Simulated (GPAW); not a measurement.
## Screening of a field by V2NO2 MXene monolayer

Wanted: the out-of-plane polarisability of V2NO2 MXene monolayer.

Main program and level: GPAW 26.7.0; GPAW, PAW setups; layer in a repeated cell with vacuum, relaxation of atoms and in-plane cell, in the first sound run; inputs show where later runs differ.

## (1) Starting point

The cell holds 5 atoms: 2 O, 2 V and 1 N. Cell: a = 2.941 Å, b = 2.941 Å, c = 20.572 Å, α = 90.0°, β = 90.0°, γ = 120.0°. Vacuum lies along c.

## (2) Relaxing the atoms

Forces are removed first; all later runs use this geometry.

run.py

```python
import json
import numpy as np
from ase import Atoms
from ase.filters import FrechetCellFilter
from ase.optimize import BFGS
from gpaw import GPAW, PW

slab = Atoms(
    ['O', 'V', 'N', 'V', 'O'],
    positions=[
        [-0.00000, 1.69779, 8.00000],
        [1.47033, 0.84889, 9.12556],
        [0.00000, 0.00000, 10.28587],
        [-0.00000, 1.69779, 11.44617],
        [1.47033, 0.84889, 12.57173]],
    cell=[[2.94065, 0.0, 0.0], [-1.47033, 2.54668, 0.0], [0.0, 0.0, 20.5717]],
    pbc=[True, True, True],
    magmoms=[0.0, 2.0, 0.0, 2.0, 0.0])

slab.calc = GPAW(mode=PW(600), xc='PBE', kpts={'size': (12, 12, 1), 'gamma': True},
                 occupations={'name': 'fermi-dirac', 'width': 0.05}, nbands='160%',
                 convergence={'density': 1e-05}, maxiter=200,
                 symmetry={'tolerance': 1e-3}, txt='slab.txt')
result = {}
# The in-plane cell is free; stress needs a cell that repeats along all three vectors
path = []
opt = BFGS(FrechetCellFilter(slab, mask=[1, 1, 0, 0, 0, 1]), maxstep=0.2)
opt.attach(lambda: path.append((slab.get_potential_energy(), slab.positions.tolist(), slab.get_forces().tolist())))
result['relaxed'] = bool(opt.run(fmax=0.02, steps=45))
result['path'] = path
result['cell'] = slab.cell.tolist()
print('in-plane lattice', slab.cell.cellpar().round(4)[[0, 1, 5]])
energy = slab.get_potential_energy()
fermi = slab.calc.get_fermi_level()
v = slab.calc.get_electrostatic_potential().mean((0, 1)) - fermi
n = slab.calc.get_pseudo_density().mean((0, 1))
L = slab.cell[2, 2]
z = np.arange(len(v)) * L / len(v)
low, high = slab.positions[:, 2].min(), slab.positions[:, 2].max()
below, above = np.interp([low - 5.8, high + 5.8], z, v)
slopes = [np.interp(x, z, np.gradient(v, z)) for x in (low - 5.8, high + 5.8)]
eps = np.array([[slab.calc.get_eigenvalues(k, s) for k in range(len(slab.calc.get_ibz_k_points()))]
                for s in range(slab.calc.get_number_of_spins())]) - fermi
top, bottom = eps[eps < 0].max(), eps[eps > 0].min()
dipole = slab.get_dipole_moment()[2]
print(f'energy {energy:.4f} eV, Fermi level {fermi:.4f} eV, dipole {dipole:.5f} e A')
print(f'potential 5.8 A off the faces, from the Fermi level: lower {below:.4f} eV, upper {above:.4f} eV')
print(f'slope of the potential there: lower {slopes[0]:.5f}, upper {slopes[1]:.5f} eV/A')
print(f'nearest levels on the mesh: {top:.4f} and {bottom:.4f} eV')
print('magnetic moment', round(slab.get_magnetic_moment(), 3))
result.update(energy=energy, fermi=fermi, dipole=dipole, below=below, above=above, slopes=slopes, edges=[top, bottom],
              z=z.tolist(), v=v.tolist(), n=n.tolist(), positions=slab.positions.tolist(),
              forces=slab.get_forces(apply_constraint=False).tolist(), moments=slab.get_magnetic_moments().tolist())
json.dump(result, open('result.json', 'w'))
```

Started as:

```
> OMP_NUM_THREADS=1 OPENBLAS_NUM_THREADS=1 python run.py
```

Output:

```text
Step          Energy          fmax
BFGS:    0      -43.566552        1.890126
BFGS:    1      -43.710572        1.344864
BFGS:    2      -43.827666        0.508599
BFGS:    3      -43.834081        0.346297
BFGS:    4      -43.834555        0.163654
BFGS:    5      -43.828039        0.060732
BFGS:    6      -43.825129        0.032216
BFGS:    7      -43.824156        0.039008
BFGS:    8      -43.821092        0.052298
BFGS:    9      -43.819416        0.045216
BFGS:   10      -43.818428        0.019503
in-plane lattice [  2.8747   2.8747 120.0001]
energy -43.7978 eV, Fermi level -1.3665 eV, dipole 0.00038 e A
potential 5.8 A off the faces, from the Fermi level: lower 6.2990 eV, upper 6.2967 eV
slope of the potential there: lower 0.00004, upper 0.00098 eV/A
nearest levels on the mesh: -0.0088 and 0.0153 eV
magnetic moment 0.0
```

It took 36 min on 1 thread of Intel Xeon Platinum 8259CL at 2.50GHz (Skylake/Cascade Lake), shared host; peak memory 0.66 GiB.

Numbers from this step:

```yaml
dipole_along_the_normal: 3.78e-4 e·Å
levels_nearest_the_fermi_level_on_the_mesh: -0.008821, 0.01535 eV from the Fermi level
sum_of_the_site_moments: 0 μB
```

The electrostatic potential energy of an electron (without an applied field's), less the Fermi level, planar mean oscillates, so the rows of the table below give means over windows of 1.37 Å about each position, cut where the curve ends. Its maxima inside the range that stand out by 2 % of the span (Å: eV): 8.5: -10.4, 9.9: -8.73, 10.7: -8.73, 12.1: -10.4. Its minima: 8.1: -13.2, 9.1: -19.6, 10.3: -16.0, 11.5: -19.6, 12.4: -13.2.

Table of electrostatic potential energy of an electron (without an applied field's), less the Fermi level, planar mean by z; means over each step:

| z (Å) | electrostatic potential energy of an electron (without an applied field's), less the Fermi level, planar mean (eV) |
| --- | --- |
| 0.69 | 6.30 |
| 2.06 | 6.30 |
| 3.43 | 6.30 |
| 4.79 | 6.30 |
| 6.17 | 6.24 |
| 7.54 | -0.708 |
| 8.91 | -14.8 |
| 10.28 | -11.2 |
| 11.65 | -14.7 |
| 13.02 | -1.01 |
| 14.39 | 6.23 |
| 15.76 | 6.29 |
| 17.12 | 6.30 |
| 18.50 | 6.30 |
| 19.86 | 6.30 |

The pseudo valence density, planar mean oscillates, so the rows of the table below give means over windows of 1.11 Å about each position, cut where the curve ends. Its maxima inside the range that stand out by 2 % of the span (Å: e/Å³): 8.1: 1.05, 9.1: 2.11, 10.3: 0.830, 11.5: 2.11, 12.5: 1.05. Its minima: 8.6: 0.895, 9.8: 0.654, 10.8: 0.654, 12.0: 0.895.

The pseudo valence density, planar mean by z; means over each step:

| z (Å) | pseudo valence density, planar mean (e/Å³) |
| --- | --- |
| 4.99 | 4.8e-5 |
| 6.10 | 0.00259 |
| 7.21 | 0.182 |
| 8.32 | 1.02 |
| 9.43 | 1.29 |
| 10.54 | 0.790 |
| 11.65 | 1.45 |
| 12.76 | 0.655 |
| 13.87 | 0.0261 |
| 14.98 | 3.8e-4 |
| 16.09 | 8.2e-6 |

The relaxation lowered the energy of the cell by 0.245 eV (energies extrapolated to zero smearing; the optimiser's log prints free energies). The largest force left on a free atom is 0.020 eV/Å.

## (3) Plane waves, PBE

With the geometry fixed, the planar mean of the potential gives the vacuum level on each side.

This step: GPAW, PAW setups; slab in vacuum (GPAW 26.7.0).

The cell differs from the one that the last finished run ended in (c 20.572 → 20.398 Å).

Edit run.py of step 2 so:

```diff
@@ -3,4 +3,2 @@
 from ase import Atoms
-from ase.filters import FrechetCellFilter
-from ase.optimize import BFGS
 from gpaw import GPAW, PW
@@ -10,24 +8,17 @@
     positions=[
-        [-0.00000, 1.69779, 8.00000],
-        [1.47033, 0.84889, 9.12556],
-        [0.00000, 0.00000, 10.28587],
-        [-0.00000, 1.69779, 11.44617],
-        [1.47033, 0.84889, 12.57173]],
-    cell=[[2.94065, 0.0, 0.0], [-1.47033, 2.54668, 0.0], [0.0, 0.0, 20.5717]],
-    pbc=[True, True, True],
+        [-0.00000, 1.65969, 8.00000],
+        [1.43733, 0.82984, 9.01419],
+        [-0.00000, 0.00000, 10.19922],
+        [-0.00000, 1.65969, 11.38425],
+        [1.43733, 0.82984, 12.39844]],
+    cell=[[2.87466, -0.0, 0.0], [-1.43733, 2.48953, 0.0], [0.0, 0.0, 20.3984]],
+    pbc=[True, True, False],
     magmoms=[0.0, 2.0, 0.0, 2.0, 0.0])
 
-slab.calc = GPAW(mode=PW(600), xc='PBE', kpts={'size': (12, 12, 1), 'gamma': True},
+slab.calc = GPAW(mode=PW(500), xc='PBE', kpts={'size': (12, 12, 1), 'gamma': True},
                  occupations={'name': 'fermi-dirac', 'width': 0.05}, nbands='160%',
                  convergence={'density': 1e-05}, maxiter=200,
+                 poissonsolver={'dipolelayer': 'xy'},
                  symmetry={'tolerance': 1e-3}, txt='slab.txt')
 result = {}
-# The in-plane cell is free; stress needs a cell that repeats along all three vectors
-path = []
-opt = BFGS(FrechetCellFilter(slab, mask=[1, 1, 0, 0, 0, 1]), maxstep=0.2)
-opt.attach(lambda: path.append((slab.get_potential_energy(), slab.positions.tolist(), slab.get_forces().tolist())))
-result['relaxed'] = bool(opt.run(fmax=0.02, steps=45))
-result['path'] = path
-result['cell'] = slab.cell.tolist()
-print('in-plane lattice', slab.cell.cellpar().round(4)[[0, 1, 5]])
 energy = slab.get_potential_energy()
```

Output:

```text
energy -42.6828 eV, Fermi level -1.3515 eV, dipole 0.00052 e A
potential 5.8 A off the faces, from the Fermi level: lower 6.3370 eV, upper 6.3238 eV
slope of the potential there: lower -0.00101, upper 0.00101 eV/A
nearest levels on the mesh: -0.0019 and 0.0001 eV
magnetic moment 0.465
```

Wall time 2.6 min (1 thread); peak memory 0.3 GiB.

Numbers from this step:

```yaml
dipole_along_the_normal: 5.17e-4 e·Å
levels_nearest_the_fermi_level_on_the_mesh: -0.001925, 1.31e-4 eV from the Fermi level
upper_work_function: 6.324 eV
lower_work_function: 6.337 eV
site_moments: -0.002666, 0.2211, -0.001711, 0.2211, -0.002666 μB
sum_of_the_site_moments: 0.4351 μB
```

The electrostatic potential energy of an electron (without an applied field's), less the Fermi level, planar mean oscillates, so the rows of the table below give means over windows of 1.32 Å about each position, cut where the curve ends. Its maxima inside the range that stand out by 2 % of the span (Å: eV): 8.4: -10.4, 9.7: -8.66, 10.7: -8.66, 12.0: -10.4. Its minima: 8.0: -13.1, 9.0: -19.5, 10.2: -16.1, 11.4: -19.5, 12.4: -13.1.

Electrostatic potential energy of an electron (without an applied field's), less the Fermi level, planar mean against z; means over each step:

| z (Å) | electrostatic potential energy of an electron (without an applied field's), less the Fermi level, planar mean (eV) |
| --- | --- |
| 0.66 | 6.34 |
| 1.98 | 6.34 |
| 3.30 | 6.34 |
| 4.62 | 6.33 |
| 5.94 | 6.30 |
| 7.26 | 2.07 |
| 8.58 | -14.5 |
| 9.90 | -12.2 |
| 11.22 | -14.5 |
| 12.54 | -5.81 |
| 13.86 | 6.02 |
| 15.18 | 6.32 |
| 16.50 | 6.32 |
| 17.82 | 6.32 |
| 19.14 | 6.32 |

The pseudo valence density, planar mean oscillates, so the rows of the table below give means over windows of 1.04 Å about each position, cut where the curve ends. Its maxima inside the range that stand out by 2 % of the span (Å: e/Å³): 8.1: 1.03, 9.1: 2.08, 10.2: 0.825, 11.3: 2.08, 12.3: 1.03. Its minima: 8.3: 0.903, 9.6: 0.665, 10.8: 0.665, 12.1: 0.903.

Pseudo valence density, planar mean against z; means over each step:

z (Å), pseudo valence density, planar mean (e/Å³) and a bar:
```
     4.68       0.00 
     5.72       0.00 
     6.76       0.04 #
     7.80       0.72 ###############
     8.84       1.47 ##############################
     9.88       0.81 #################
    10.92       1.16 ########################
    11.96       1.19 ########################
    13.00       0.38 ########
    14.04       0.01 
    15.08       0.00
```

Site moment by atom:

| atom | site moment (μB) |
| --- | --- |
| O1 | -0.003 |
| V2 | 0.221 |
| N3 | -0.002 |
| V4 | 0.221 |
| O5 | -0.003 |

Force by atom:

| atom | x (eV/Å) | y (eV/Å) | z (eV/Å) | size |
| --- | --- | --- | --- | --- |
| O1 | 0.0000 | 0.0000 | -0.0672 | 0.0672 |
| V2 | 0.0000 | 0.0000 | -0.0812 | 0.0812 |
| N3 | 0.0000 | 0.0000 | 0.0000 | 0.0000 |
| V4 | 0.0000 | 0.0000 | 0.0812 | 0.0812 |
| O5 | 0.0000 | 0.0000 | 0.0672 | 0.0672 |

The potential is flat to 0.001 eV/Å where it is read, so the vacuum is wide enough.

## (4) In a field

A uniform field along the normal polarises the slab; the atoms stay fixed, so this is the electronic response alone.

Edit run.py of step 3 so:

```diff
@@ -4,2 +4,3 @@
 from gpaw import GPAW, PW
+from gpaw.external import ConstantElectricField
 
@@ -21,2 +22,3 @@
                  poissonsolver={'dipolelayer': 'xy'},
+                 external=ConstantElectricField(-0.2, [0, 0, 1]),
                  symmetry={'tolerance': 1e-3}, txt='slab.txt')
```

Output:

```text
energy -42.6872 eV, Fermi level -1.3522 eV, dipole -0.04339 e A
potential 5.8 A off the faces, from the Fermi level: lower 5.7830 eV, upper 6.8800 eV
slope of the potential there: lower -0.00102, upper 0.00101 eV/A
nearest levels on the mesh: -0.0025 and 0.0001 eV
magnetic moment 0.465
```

Elapsed: 30 min, on 1 thread; peak memory 0.63 GiB.

Numbers from this step:

- dipole along the normal: -0.04339 e·Å
- levels nearest the Fermi level on the mesh: -0.002480, 1.28e-4 eV from the Fermi level
- site moments: -0.002731, 0.2249, -0.001702, 0.2170, -0.002603 μB
- sum of the site moments: 0.4349 μB
- potential below the slab, the applied field's own ramp left out: 5.783 eV from the Fermi level
- potential above the slab, the applied field's own ramp left out: 6.880 eV from the Fermi level

The electrostatic potential energy of an electron (without an applied field's), less the Fermi level, planar mean oscillates, so the rows of the table below give means over windows of 1.32 Å about each position, cut where the curve ends. Its maxima inside the range that stand out by 2 % of the span (Å: eV): 8.4: -10.7, 9.7: -8.75, 10.7: -8.56, 12.0: -10.0. Its minima: 8.0: -13.5, 9.0: -19.7, 10.2: -16.1, 11.4: -19.2, 12.4: -12.7.

Electrostatic potential energy of an electron (without an applied field's), less the Fermi level, planar mean against z; means over each step:

| z (Å) | electrostatic potential energy of an electron (without an applied field's), less the Fermi level, planar mean (eV) |
| --- | --- |
| 0.66 | 5.86 |
| 1.98 | 5.78 |
| 3.30 | 5.78 |
| 4.62 | 5.78 |
| 5.94 | 5.75 |
| 7.26 | 1.56 |
| 8.58 | -14.8 |
| 9.90 | -12.3 |
| 11.22 | -14.3 |
| 12.54 | -5.37 |
| 13.86 | 6.57 |
| 15.18 | 6.87 |
| 16.50 | 6.88 |
| 17.82 | 6.88 |
| 19.14 | 6.88 |

Force by atom:

| atom | x (eV/Å) | y (eV/Å) | z (eV/Å) | size |
| --- | --- | --- | --- | --- |
| O1 | 0.000 | 0.000 | -0.017 | 0.017 |
| V2 | 0.000 | 0.000 | -0.135 | 0.135 |
| N3 | 0.000 | 0.000 | 0.008 | 0.008 |
| V4 | 0.000 | 0.000 | 0.027 | 0.027 |
| O5 | 0.000 | 0.000 | 0.118 | 0.118 |

The dipole is now -0.0434 e Å, against 5.2e-4 in the run without a field.

## (5) Field on

Edit run.py of step 4 so:

```diff
@@ -22,3 +22,3 @@
                  poissonsolver={'dipolelayer': 'xy'},
-                 external=ConstantElectricField(-0.2, [0, 0, 1]),
+                 external=ConstantElectricField(-0.1, [0, 0, 1]),
                  symmetry={'tolerance': 1e-3}, txt='slab.txt')
```

Output:

```text
energy -42.6839 eV, Fermi level -1.3516 eV, dipole -0.02167 e A
potential 5.8 A off the faces, from the Fermi level: lower 6.0567 eV, upper 6.6046 eV
slope of the potential there: lower -0.00101, upper 0.00101 eV/A
nearest levels on the mesh: -0.0041 and 0.0001 eV
magnetic moment 0.465
```

It took 31 min on 1 thread; peak memory 0.63 GiB.

Numbers from this step:

```yaml
dipole_along_the_normal: -0.02167 e·Å
levels_nearest_the_fermi_level_on_the_mesh: -0.004148, 1.07e-4 eV from the Fermi level
site_moments: -0.002714, 0.2221, -0.001709, 0.2200, -0.002617 μB
sum_of_the_site_moments: 0.4351 μB
potential_below_the_slab_the_applied_field_s_own_ramp_left_out: 6.057 eV from the Fermi level
potential_above_the_slab_the_applied_field_s_own_ramp_left_out: 6.605 eV from the Fermi level
```

The electrostatic potential energy of an electron (without an applied field's), less the Fermi level, planar mean oscillates, so the rows of the table below give means over windows of 1.32 Å about each position, cut where the curve ends. Its maxima inside the range that stand out by 2 % of the span (Å: eV): 8.4: -10.6, 9.7: -8.71, 10.7: -8.61, 12.0: -10.2. Its minima: 8.0: -13.3, 9.0: -19.6, 10.2: -16.1, 11.4: -19.4, 12.4: -12.9.

Table of electrostatic potential energy of an electron (without an applied field's), less the Fermi level, planar mean by z; means over each step:

| z (Å) | electrostatic potential energy of an electron (without an applied field's), less the Fermi level, planar mean (eV) |
| --- | --- |
| 0.66 | 6.10 |
| 1.98 | 6.06 |
| 3.30 | 6.06 |
| 4.62 | 6.05 |
| 5.94 | 6.02 |
| 7.26 | 1.81 |
| 8.58 | -14.7 |
| 9.90 | -12.3 |
| 11.22 | -14.4 |
| 12.54 | -5.59 |
| 13.86 | 6.30 |
| 15.18 | 6.60 |
| 16.50 | 6.60 |
| 17.82 | 6.60 |
| 19.14 | 6.61 |

Force by atom:

| atom | x (eV/Å) | y (eV/Å) | z (eV/Å) | size |
| --- | --- | --- | --- | --- |
| O1 | 0.000 | 0.000 | -0.042 | 0.042 |
| V2 | 0.000 | 0.000 | -0.109 | 0.109 |
| N3 | 0.000 | 0.000 | 0.005 | 0.005 |
| V4 | 0.000 | 0.000 | 0.053 | 0.053 |
| O5 | 0.000 | 0.000 | 0.092 | 0.092 |

The dipole is now -0.0217 e Å, against 5.2e-4 in the run without a field.

## (6) Field on

Edit run.py of step 5 so:

```diff
@@ -22,3 +22,3 @@
                  poissonsolver={'dipolelayer': 'xy'},
-                 external=ConstantElectricField(-0.1, [0, 0, 1]),
+                 external=ConstantElectricField(-0.05, [0, 0, 1]),
                  symmetry={'tolerance': 1e-3}, txt='slab.txt')
```

Output:

```text
energy -42.6831 eV, Fermi level -1.3515 eV, dipole -0.01083 e A
potential 5.8 A off the faces, from the Fermi level: lower 6.1936 eV, upper 6.4675 eV
slope of the potential there: lower -0.00101, upper 0.00101 eV/A
nearest levels on the mesh: -0.0042 and 0.0001 eV
magnetic moment 0.465
```

Run time: 20 min. Hardware: 1 thread; peak memory 0.63 GiB.

The electrostatic potential energy of an electron (without an applied field's), less the Fermi level, planar mean oscillates, so the rows of the table below give means over windows of 1.32 Å about each position, cut where the curve ends. Its maxima inside the range that stand out by 2 % of the span (Å: eV): 8.4: -10.5, 9.7: -8.68, 10.7: -8.64, 12.0: -10.3. Its minima: 8.0: -13.2, 9.0: -19.5, 10.2: -16.1, 11.4: -19.4, 12.4: -13.0.

The electrostatic potential energy of an electron (without an applied field's), less the Fermi level, planar mean by z; means over each step:

z (Å), electrostatic potential energy of an electron (without an applied field's), less the Fermi level, planar mean (eV) and a bar from the least value:
```
     0.66        6.2 ##############################
     1.98        6.2 ##############################
     3.30        6.2 ##############################
     4.62        6.2 ##############################
     5.94        6.2 ##############################
     7.26        1.9 ########################
     8.58      -14.6 
     9.90      -12.2 ###
    11.22      -14.4 
    12.54       -5.7 #############
    13.86        6.2 ##############################
    15.18        6.5 ##############################
    16.50        6.5 ##############################
    17.82        6.5 ##############################
    19.14        6.5 ##############################
```

## (7) In a field

Edit run.py of step 6 so:

```diff
@@ -22,3 +22,3 @@
                  poissonsolver={'dipolelayer': 'xy'},
-                 external=ConstantElectricField(-0.05, [0, 0, 1]),
+                 external=ConstantElectricField(0.05, [0, 0, 1]),
                  symmetry={'tolerance': 1e-3}, txt='slab.txt')
```

Output:

```text
energy -42.6831 eV, Fermi level -1.3516 eV, dipole 0.01086 e A
potential 5.8 A off the faces, from the Fermi level: lower 6.4680 eV, upper 6.1932 eV
slope of the potential there: lower -0.00101, upper 0.00101 eV/A
nearest levels on the mesh: -0.0037 and 0.0001 eV
magnetic moment 0.465
```

Elapsed: 27 min, on 1 thread; peak memory 0.63 GiB.

## (8) In a field

Edit run.py of step 7 so:

```diff
@@ -22,3 +22,3 @@
                  poissonsolver={'dipolelayer': 'xy'},
-                 external=ConstantElectricField(0.05, [0, 0, 1]),
+                 external=ConstantElectricField(0.1, [0, 0, 1]),
                  symmetry={'tolerance': 1e-3}, txt='slab.txt')
```

Output:

```text
energy -42.6839 eV, Fermi level -1.3517 eV, dipole 0.02169 e A
potential 5.8 A off the faces, from the Fermi level: lower 6.6050 eV, upper 6.0566 eV
slope of the potential there: lower -0.00101, upper 0.00101 eV/A
nearest levels on the mesh: -0.0036 and 0.0001 eV
magnetic moment 0.465
```

Elapsed: 21 min, on 1 thread; peak memory 0.63 GiB.

The dipole is now 0.0217 e Å, against 5.2e-4 in the run without a field.

(Part 1 of 2 ends here.)

[Logs are printed without paths, hosts, clocks, repeated set-up lines and the standing remarks that a program may print on its own settings, such as how far it seeks lower states.]

[Hosts, paths, dates, database ids (printed as entryN), source tags and the programs' standing remarks are cut or masked in the printed files.]
